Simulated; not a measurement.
## Offsets and T(E) for SrO/LiCl

Is the second crystal in SrO/LiCl a barrier for electrons, for holes, or both? The lead is SrO rock salt(001) and the layer set into it LiCl rock salt(001), on a common net of side 3.642 Å (-0.9 % and +0.0 % against typed lattice constants near PBE's). Layer spacings come from each crystal relaxed along the normal on that net, and the joins take the mean spacing. The first steps treat the bulk crystals alone. LDA has lattice constants of its own, so the true strain differs.

Method: LDA DFT, plane waves, PAW files, in the first sound run; inputs show where later runs differ.

This is a report of a sequence of runs, with most program output left out.

## (1) The structure

It takes space group Fm-3m (No. 225, cubic). The conventional cell has a = 5.150 Å, b = 5.150 Å, c = 5.150 Å, α = 90.00°, β = 90.00°, γ = 90.00°. Nearest to Cl lie 6 Li at 2.57 to 2.58 Å. Li has 6 Cl at 2.57 to 2.58 Å nearest. Farther neighbours and most contacts between anions are not listed.

## (2) Relaxing along the normal, strain 0.0001, crystal LiCl rock salt(001)

The crystal is held to the common net and relaxed along the normal.

Input file input.yaml:

```yaml
crystal:
  lattice:
    - [3.642, 0.0, 0.0]
    - [0.0, 3.642, 0.0]
    - [0.0, 0.0, 5.1496039441]
  atoms:
    - { symbol: Cl, position: [0.0, 0.0, 0.0] }
    - { symbol: Li, position: [0.5, 0.5, 0.0] }
    - { symbol: Cl, position: [0.5, 0.5, 0.5] }
    - { symbol: Li, position: [0.0, 0.0, 0.5] }
kpoints:
  mp_grid: { grid: [6, 6, 6] }
scf:
  occupations: { method: fixed }
  max_iter: 120
hamiltonian:
  xc: lda
output: {}
relax:
  f_tol: 0.01
  max_steps: 40
  cell: { fix: [a, b, angles] }
```

Started as:

```sh
$ dft run input.yaml --threads 4 --pin off --max-ram 10240MiB --backend cpu --events-out ev --progress --plain --runs-dir out
```

It took 2.4 s on 4 threads of Arm Neoverse V1, shared host; peak memory 0.34 GiB; 8.3 s of CPU time.

Step by step:

```tsv
step	energy less that of the first step (eV)	largest force component (eV/Å)	pressure (GPa)	volume (Å³)
1	0.0000	0.0000	-3.54	68.31
2	-0.0336	0.0000	-2.77	66.45
3	-0.0442	0.0000	-1.00	63.52
4	-0.0480	0.0000	-1.64	64.44
5*	-0.0479	0.0000	-1.64	64.44
```

Relaxation steps marked * repeat the geometry before them on a plane-wave basis chosen anew for their cell, so energy and pressure can jump there.

The run keeps the 32 symmetry operations that it works with, so distortions that break them were not tested.

```tsv
cell as run	before	after	change
a (Å)	3.642	3.642	+0.0 %
b (Å)	3.642	3.642	+0.0 %
c (Å)	5.150	4.858	-5.7 %
volume (Å³/atom)	17.08	16.11	-5.7 %
```

The relaxed structure:

```xyz
4
Lattice="3.6420 0.0000 0.0000 0.0000 3.6420 0.0000 0.0000 0.0000 4.8584" Properties=species:S:1:pos:R:3 pbc="T T T"
Cl    0.0000    0.0000    0.0000
Li    1.8210    1.8210    0.0000
Cl    1.8210    1.8210    2.4292
Li    0.0000    0.0000    2.4292
```

This step gave:

* free energy: -2498.9136 eV
* Fermi energy: 1.959 eV
* pressure: -1.642 GPa

The cell shrank by 5.7 % in volume.

## (3) Band edges, strain 0.0001, crystal LiCl rock salt(001)

The band edges of this cell are searched, off the mesh as well.

Input file input.yaml:

```yaml
crystal:
  lattice:
    - [3.642, 0.0, 0.0]
    - [0.0, 3.642, 0.0]
    - [0.0, 0.0, 4.8583659112]
  atoms:
    - { symbol: Cl, position: [0.0, 0.0, 0.0] }
    - { symbol: Li, position: [0.5, 0.5, 0.0] }
    - { symbol: Cl, position: [0.5, 0.5, 0.5] }
    - { symbol: Li, position: [0.0, 0.0, 0.5] }
kpoints:
  mp_grid: { grid: [8, 8, 6] }
  band_path: { path: [VBM, CBM], npoints: 24 }
scf:
  occupations: { method: fixed }
  max_iter: 120
hamiltonian:
  xc: lda
output:
  eigenvalues: true
checkpoint:
  write: LiCl.run
  compress: false
  write_wavefunctions: false
```

Elapsed: 1.9 s, on 4 threads; peak memory 0.33 GiB; 6.3 s of CPU time.

Numbers from this step:

| Quantity | Value |
| --- | --- |
| free energy | -2498.9137 eV |
| gap on the k-mesh | 6.196 eV |
| gap on path | 6.196 eV, by band count; negative where bands overlap |
| edge places on path | 0, 0 1/A along the path |

Levels at VBM (eV): -3.26, -1.42, -1.42, -0.20, 0.00, 0.00, 6.20, 7.57, 7.64.

The searched edges give 6.20 eV, as on the mesh.

## (4) Relaxing along the normal, strain -0.0095, crystal SrO rock salt(001)

System of this step: SrO. It takes space group I4/mmm (No. 139, tetragonal). The conventional cell has a = 3.642 Å, b = 3.642 Å, c = 5.235 Å, α = 90.00°, β = 90.00°, γ = 90.00°. Nearest to O lie 6 Sr at 2.58 to 2.62 Å. Nearest to Sr lie 6 O at 2.58 to 2.62 Å. Farther neighbours and most contacts between anions are not listed.

Input file input.yaml:

```yaml
crystal:
  lattice:
    - [3.642, 0.0, 0.0]
    - [0.0, 3.642, 0.0]
    - [0.0, 0.0, 5.2346039441]
  atoms:
    - { symbol: O, position: [0.0, 0.0, 0.0] }
    - { symbol: Sr, position: [0.5, 0.5, 0.0] }
    - { symbol: O, position: [0.5, 0.5, 0.5] }
    - { symbol: Sr, position: [0.0, 0.0, 0.5] }
kpoints:
  mp_grid: { grid: [6, 6, 6] }
scf:
  occupations: { method: fixed }
  max_iter: 120
hamiltonian:
  xc: lda
output: {}
relax:
  f_tol: 0.01
  max_steps: 40
  cell: { fix: [a, b, angles] }
```

It took 4.8 s on 4 threads; peak memory 0.35 GiB; 17 s of CPU time.

The steps of the relaxation:

```tsv
step	energy less that of the first step (eV)	largest force component (eV/Å)	pressure (GPa)	volume (Å³)
1	0.0000	0.0000	-5.95	69.43
2	-0.0713	0.0000	-1.25	66.05
3	-0.0729	0.0000	-2.62	66.88
4	-0.0737	0.0000	-2.36	66.71
5*	-0.0674	0.0000	-2.51	66.71
6	-0.0677	0.0000	-2.38	66.63
7*	-0.0675	0.0000	-2.38	66.63
```

Relaxation steps marked * repeat the geometry before them on a plane-wave basis chosen anew for their cell, so energy and pressure can jump there.

The run keeps the 32 symmetry operations that it works with, so distortions that break them were not tested.

```tsv
conventional cell, symmetrised	before	after	change
a (Å)	3.642	3.642	+0.0 %
b (Å)	3.642	3.642	+0.0 %
c (Å)	5.235	5.023	-4.0 %
volume (Å³/atom)	17.36	16.66	-4.0 %
```

Final coordinates:

```xyz
4
Lattice="3.6420 0.0000 0.0000 0.0000 3.6420 0.0000 0.0000 0.0000 5.0230" Properties=species:S:1:pos:R:3 pbc="T T T"
O     0.0000    0.0000    0.0000
Sr    1.8210    1.8210    0.0000
O     1.8210    1.8210    2.5115
Sr    0.0000    0.0000    2.5115
```

This step gave:

```yaml
free_energy: -8005.6322 eV
fermi_energy: 7.811 eV
pressure: -2.380 GPa
```

The cell shrank by 4.0 % in volume.

## (5) Band edges, strain -0.0095, crystal SrO rock salt(001)

The band edges of the next crystal.

Input file input.yaml:

```yaml
crystal:
  lattice:
    - [3.642, 0.0, 0.0]
    - [0.0, 3.642, 0.0]
    - [0.0, 0.0, 5.0230014214]
  atoms:
    - { symbol: O, position: [0.0, 0.0, 0.0] }
    - { symbol: Sr, position: [0.5, 0.5, 0.0] }
    - { symbol: O, position: [0.5, 0.5, 0.5] }
    - { symbol: Sr, position: [0.0, 0.0, 0.5] }
kpoints:
  mp_grid: { grid: [8, 8, 6] }
  band_path: { path: [VBM, CBM], npoints: 24 }
scf:
  occupations: { method: fixed }
  max_iter: 120
hamiltonian:
  xc: lda
output:
  eigenvalues: true
checkpoint:
  write: SrO.run
  compress: false
  write_wavefunctions: false
```

The job ended after 2.9 s (4 threads; peak memory 0.34 GiB).

This step gave:

| Quantity | Value |
| --- | --- |
| gap on the k-mesh | 3.013 eV |
| gap on path | 3.013 eV, by band count; negative where bands overlap |

Levels at VBM (eV): -0.32, -0.16, -0.16, -0.10, -0.10, 0.00, 3.01, 3.87, 6.08, 6.08.

The searched edges give 3.01 eV, as on the mesh.

## (6) T(E) of the stack, stack SrO 7 / LiCl 2, barrier thickness 4.9 Å

This step: LDA DFT, plane waves, PAW files; ballistic transmission by layer matching, the first crystal as both leads.

System of this step: SrO (7) / LiCl (2). The cell holds 18 atoms: 7 O, 7 Sr, 2 Cl and 2 Li. Its edges and angles: a = 3.642 Å, b = 3.642 Å, c = 22.586 Å, α = 85.4°, β = 85.4°, γ = 90.0°. Regions: 0: SrO, 14 atoms (7 O and 7 Sr); 1: LiCl, 4 atoms (2 Cl and 2 Li). The structure's axis is c.

The layer is set into the first crystal, whose middle serves as both leads. T(E) is solved over a window about the lead's gap, at the wavevectors (0, 0).

Input file input.yaml:

```yaml
crystal:
  lattice:
    - [3.642, 0.0, 0.0]
    - [0.0, 3.642, 0.0]
    - [1.821, 1.821, 22.4388708861]
  atoms:
    - { symbol: O, position: [0.0, 0.0, 0.0] }
    - { symbol: Sr, position: [0.5, 0.5, 0.0] }
    - { symbol: O, position: [0.4440368296, 0.4440368296, 0.1119263408] }
    - { symbol: Sr, position: [-0.0559631704, -0.0559631704, 0.1119263408] }
    - { symbol: O, position: [-0.1119263408, -0.1119263408, 0.2238526817] }
    - { symbol: Sr, position: [0.3880736592, 0.3880736592, 0.2238526817] }
    - { symbol: O, position: [0.3321104888, 0.3321104888, 0.3357790225] }
    - { symbol: Sr, position: [-0.1678895112, -0.1678895112, 0.3357790225] }
    - { symbol: O, position: [-0.2238526817, -0.2238526817, 0.4477053633] }
    - { symbol: Sr, position: [0.2761473183, 0.2761473183, 0.4477053633] }
    - { symbol: O, position: [0.2201841479, 0.2201841479, 0.5596317042] }
    - { symbol: Sr, position: [-0.2798158521, -0.2798158521, 0.5596317042] }
    - { symbol: O, position: [-0.3357790225, -0.3357790225, 0.671558045] }
    - { symbol: Sr, position: [0.1642209775, 0.1642209775, 0.671558045] }
    - { symbol: Cl, position: [0.1091749405, 0.1091749405, 0.781650119] }
    - { symbol: Li, position: [-0.3908250595, -0.3908250595, 0.781650119] }
    - { symbol: Cl, position: [-0.444953963, -0.444953963, 0.889907926] }
    - { symbol: Li, position: [0.055046037, 0.055046037, 0.889907926] }
kpoints:
  mp_grid: { grid: [8, 8, 1] }
scf:
  occupations: { method: fixed }
  max_iter: 120
hamiltonian:
  xc: lda
output:
  eigenvalues: true
  transmission:
    leads: [[6, 8]]
    kpoints: [[0.0, 0.0]]
    e_range: [-1.5, 5.0]
    de: 0.08
  write_potential: true
  write_density: true
  volumetric_format: npy
```

Elapsed: 15 s, on 4 threads; peak memory 1 GiB.

This step gave:

| Quantity | Value |
| --- | --- |
| free energy | -30517.2573 eV |
| Fermi energy | 7.044 eV |
| gap on the k-mesh | 3.116 eV |
| potential step in the lower lead | 0.9 meV |
| slowest decay in the lead, at its filling level | 0.2593 Å⁻¹ |

One spin. Transmission, mean over the listed wavevectors against energy, zero at the highest filled level on the SCF mesh:

energy (eV), transmission, mean over the listed wavevectors and a bar:
```
    -1.50       0.00 
    -1.26       0.01 
    -1.02       0.02 #
    -0.86       0.03 #
    -0.62       0.03 #
    -0.38       0.03 #
    -0.14       0.02 #
     0.02       0.00 
     0.10       0.00 
     0.26       0.00 
     0.50       0.00 
     0.74       0.00 
     0.98       0.00 
     1.22       0.00 
     1.38       0.00 
     1.62       0.00 
     1.86       0.00 
     2.10       0.00 
     2.26       0.00 
     2.50       0.00 
     2.74       0.00 
     2.98       0.00 
     3.22       0.00 
     3.38       0.00 
     3.62       0.01 
     3.86       0.01 
     4.10       0.99 #############################
     4.18       1.03 ##############################
     4.34       0.93 ###########################
     4.50       0.68 ####################
     4.74       0.30 #########
     4.98       0.14 ####
```

Lower lead, k parallel (0, 0); values up to 1.5 1/Å, a degenerate pair printed once or twice; energies at which all values exceed this have no row. The Im kz of the slowest decaying states by energy, zero at the highest filled level on the SCF mesh:

```tsv
energy (eV)	decay 1 (Å⁻¹)	decay 2 (Å⁻¹)	decay 3 (Å⁻¹)	decay 4 (Å⁻¹)
-1.5000	0.0846	0.820	1.15	1.42
-1.2600	0.769	1.12	1.40	-
-1.0200	0.708	1.09	1.37	-
-0.7800	0.630	1.06	1.35	-
-0.4600	0.462	0.462	1.02	1.31
-0.2200	0.103	0.982	1.28	-
0.0200	0.201	0.276	0.276	0.439
0.2600	0.131	0.257	0.425	0.425
0.5000	0.177	0.298	0.490	0.681
0.7400	0.208	0.330	0.527	0.739
0.9800	0.229	0.357	0.550	0.782
1.2200	0.245	0.379	0.564	0.740
1.4600	0.256	0.398	0.572	0.690
1.7800	0.265	0.419	0.576	0.618
2.0200	0.268	0.432	0.557	0.574
2.2600	0.267	0.443	0.488	0.570
2.5000	0.262	0.406	0.453	0.564
2.7400	0.253	0.303	0.462	0.555
2.9800	0.132	0.239	0.469	0.544
3.2200	0.218	0.475	0.531	0.811
3.4600	0.185	0.480	0.516	0.772
3.7800	0.101	0.485	0.492	0.719
4.0200	0.472	0.488	0.680	0.952
4.2600	0.449	0.490	0.643	0.954
4.5000	0.424	0.491	0.607	0.954
4.7400	0.395	0.491	0.574	0.955
```

Lower lead, k parallel (0, 0). Re kz of states that move upwards against energy, zero at the highest filled level on the SCF mesh:

```tsv
energy (eV)	channel 1 (Å⁻¹)	channel 2 (Å⁻¹)	channel 3 (Å⁻¹)	channel 4 = channel 5 (Å⁻¹)
-1.5000	-	-	-	-
-1.2600	-0.455	0.782	-	-
-1.0200	-0.369	0.881	-	-
-0.7800	-0.300	0.967	-	-
-0.4600	-0.215	1.10	-	-
-0.2200	-0.500	-0.500	-0.144	0.800
0.0200	-0.00738	-	-	-
0.2600	-	-	-	-
0.5000	-	-	-	-
0.7400	-	-	-	-
0.9800	-	-	-	-
1.2200	-	-	-	-
1.4600	-	-	-	-
1.7800	-	-	-	-
2.0200	-	-	-	-
2.2600	-	-	-	-
2.5000	-	-	-	-
2.7400	-	-	-	-
2.9800	-	-	-	-
3.2200	-1.01	-	-	-
3.4600	-0.885	-	-	-
3.7800	-0.763	-	-	-
4.0200	-0.688	0.116	-	-
4.2600	-0.620	0.207	-	-
4.5000	-0.556	0.281	-	-
4.7400	-0.497	0.350	-	-
```

At the listed wavevectors the lead's channels close after +0.02 eV and open again at +3.06 eV (grid energies). At +3.26 eV, 0.2 eV over the upper of these grid energies, the mean transmission is 0.0018, and at -0.18 eV it is 0.023. In the worse lead the potential repeats within 0.9 meV, which the program lets pass.

## (7) Transmission through the layer, stack SrO 7 / LiCl 3, barrier thickness 7.33 Å

System of this step: SrO (7) / LiCl (3). The cell holds 20 atoms: 7 O, 7 Sr, 3 Cl and 3 Li. Cell: a = 3.642 Å, b = 3.642 Å, c = 24.868 Å, α = 90.0°, β = 90.0°, γ = 90.0°. Regions: 0: SrO, 14 atoms (7 O and 7 Sr); 1: LiCl, 6 atoms (3 Cl and 3 Li). The structure's axis is c.

A thicker layer on the same net, with the same lead.

Input file input.yaml:

```yaml
crystal:
  lattice:
    - [3.642, 0.0, 0.0]
    - [0.0, 3.642, 0.0]
    - [0.0, 0.0, 24.8680538417]
  atoms:
    - { symbol: O, position: [0.0, 0.0, 0.0] }
    - { symbol: Sr, position: [0.5, 0.5, 0.0] }
    - { symbol: O, position: [0.5, 0.5, 0.1009930542] }
    - { symbol: Sr, position: [0.0, 0.0, 0.1009930542] }
    - { symbol: O, position: [0.0, 0.0, 0.2019861085] }
    - { symbol: Sr, position: [0.5, 0.5, 0.2019861085] }
    - { symbol: O, position: [0.5, 0.5, 0.3029791627] }
    - { symbol: Sr, position: [0.0, 0.0, 0.3029791627] }
    - { symbol: O, position: [0.0, 0.0, 0.403972217] }
    - { symbol: Sr, position: [0.5, 0.5, 0.403972217] }
    - { symbol: O, position: [0.5, 0.5, 0.5049652712] }
    - { symbol: Sr, position: [0.0, 0.0, 0.5049652712] }
    - { symbol: O, position: [0.0, 0.0, 0.6059583255] }
    - { symbol: Sr, position: [0.5, 0.5, 0.6059583255] }
    - { symbol: Cl, position: [0.5, 0.5, 0.7052962893] }
    - { symbol: Li, position: [0.0, 0.0, 0.7052962893] }
    - { symbol: Cl, position: [0.0, 0.0, 0.8029791627] }
    - { symbol: Li, position: [0.5, 0.5, 0.8029791627] }
    - { symbol: Cl, position: [0.5, 0.5, 0.9006620362] }
    - { symbol: Li, position: [0.0, 0.0, 0.9006620362] }
kpoints:
  mp_grid: { grid: [8, 8, 1] }
scf:
  occupations: { method: fixed }
  max_iter: 120
hamiltonian:
  xc: lda
output:
  eigenvalues: true
  transmission:
    leads: [[6, 8]]
    kpoints: [[0.0, 0.0]]
    e_range: [-1.5, 5.0]
    de: 0.08
  write_potential: true
  write_density: true
  volumetric_format: npy
  elf: true
```

It took 14 s on 4 threads; peak memory 1 GiB.

This step gave:

```
free energy                      : -31766.7144 eV
Fermi energy                     : 6.789 eV
potential step in the lower lead : 1 meV
```

One spin. Transmission, mean over the listed wavevectors against energy, zero at the highest filled level on the SCF mesh:

```tsv
energy (eV)	transmission, mean over the listed wavevectors
-1.50	0
-1.34	6.3e-4
-1.18	0.00140
-0.94	0.00224
-0.78	0.00262
-0.62	0.00281
-0.46	0.00276
-0.30	0.00234
-0.06	9.1e-4
0.02	2.1e-5
0.10	0
0.26	0
0.42	0
0.58	0
0.74	0
0.98	0
1.14	0
1.30	0
1.46	0
1.62	0
1.86	0
2.02	0
2.18	0
2.34	0
2.50	0
2.74	0
2.90	0
3.06	3.0e-6
3.22	3.8e-5
3.38	1.1e-4
3.54	2.3e-4
3.78	5.7e-4
3.94	0.680
4.10	0.992
4.26	0.842
4.42	0.684
4.66	0.530
4.82	0.485
4.98	0.497
```

Valence density in the ca plane at fractional y = 0.000, with atoms of O and Sr and Li and Cl within 0.2 Å of it. It is the smooth field of the valence electrons, not physical close to the nuclei.

Values in e/Å³, 6 rows by 16 columns, each cell a mean:
```
0.7 3.2 0.4 1.9 1.5 0.7 3.1 0.3 1.5 0.5 0.9 1.4 0.3 1.8 0.2 1.6
0.1 0.4 0.1 0.5 0.3 0.1 0.3 0.1 0.0 0.0 0.3 0.5 0.1 0.0 0.0 0.2
0.0 0.1 0.0 0.1 0.1 0.0 0.1 0.0 0.0 0.0 0.1 0.1 0.0 0.1 0.0 0.1
0.1 0.1 0.0 0.1 0.1 0.1 0.1 0.0 0.0 0.0 0.1 0.1 0.0 0.0 0.0 0.1
0.2 0.8 0.2 0.9 0.6 0.3 0.7 0.1 0.1 0.1 0.5 0.8 0.1 0.1 0.1 0.4
0.9 4.6 0.5 2.0 1.7 1.0 4.4 0.3 2.8 0.9 1.0 1.2 0.3 3.4 0.3 2.2
```
Columns run along c (16.0 Å, from fractional 0.36 to 1.00 of the cell), rows up along a (3.6 Å). Atoms in or near the plane, at fractional coordinates: O at (0.00, 0.00), O at (0.40, 0.00), Sr at (0.50, 0.00), O at (0.61, 0.00), Li at (0.71, 0.00), Cl at (0.80, 0.00), Li at (0.90, 0.00).

Electrostatic potential energy in the ca plane at fractional y = 0.000, with atoms of O and Sr and Li and Cl within 0.2 Å of it. With pseudopotentials it is smooth inside the atoms' cores, unlike the true potential.

Values in eV, 6 rows by 16 columns, each cell a mean:
```
  5 -20   7 -38 -25   5 -19  10  -9  -1 -10 -31   5 -13   5  -3
 11  11  10  -2   2  11  11  11   7   8   8   4   9   7  10  12
 10  10  10   9   9  10  10  11  10  10  11  10  11  10  11  11
 10  11  10   8   8  11  11  11  10  10  10  10  11  10  10  11
 10   6   9 -13  -6  10   6  11   4   7   4  -5   8   3   9  10
  2 -31   5 -42 -30   1 -30   9 -15  -4 -15 -38   4 -20   3  -9
```
Columns run along c (16.0 Å, from fractional 0.36 to 1.00 of the cell; values clipped at the 3rd and 97th percentile), rows up along a (3.6 Å). Atoms in or near the plane, at fractional coordinates: O at (0.00, 0.00), O at (0.40, 0.00), Sr at (0.50, 0.00), O at (0.61, 0.00), Li at (0.71, 0.00), Cl at (0.80, 0.00), Li at (0.90, 0.00).

ELF in the ca plane at fractional y = 0.000, with atoms of O and Sr and Li and Cl within 0.2 Å of it. It is the smooth field of the valence electrons, not physical close to the nuclei.

Ten even steps from '0' (0.16 × 1e-1) to '9' (9.85 × 1e-1), each cell a mean:
```
16866832773583277677511894068856885069602687
05788731588872168886410120047888873002001578
03566410246530145654200000015788741000000245
00111100000000011211000000001344310000000011
00000000000000000000000000000000000000000000
00000000000000000000000000000122100000000000
02344310023210023432100000003576520000000123
04677620478751157775300000036888862000001367
15877731786783268787510461058877884037302678
16745842760384276368612996068734885079802686
```
Columns run along c (16.0 Å, from fractional 0.36 to 1.00 of the cell), rows up along a (3.6 Å). Atoms in or near the plane, at fractional coordinates: O at (0.00, 0.00), O at (0.40, 0.00), Sr at (0.50, 0.00), O at (0.61, 0.00), Li at (0.71, 0.00), Cl at (0.80, 0.00), Li at (0.90, 0.00).

At the listed wavevectors the lead's channels close after +0.02 eV and open again at +3.06 eV (grid energies). At +3.26 eV, 0.2 eV over the upper of these grid energies, the mean transmission is 5.2e-5, and at -0.18 eV it is 0.0018. In the worse lead the potential repeats within 1 meV, which the program lets pass.

[end of part 1 of 2]

[Logs are printed without paths, hosts, clocks, repeated set-up lines and the standing remarks that a program may print on its own settings, such as how far it seeks lower states.]

[Hosts, paths, dates, database ids (printed as entryN), source tags and the programs' standing remarks are cut or masked in the printed files.]
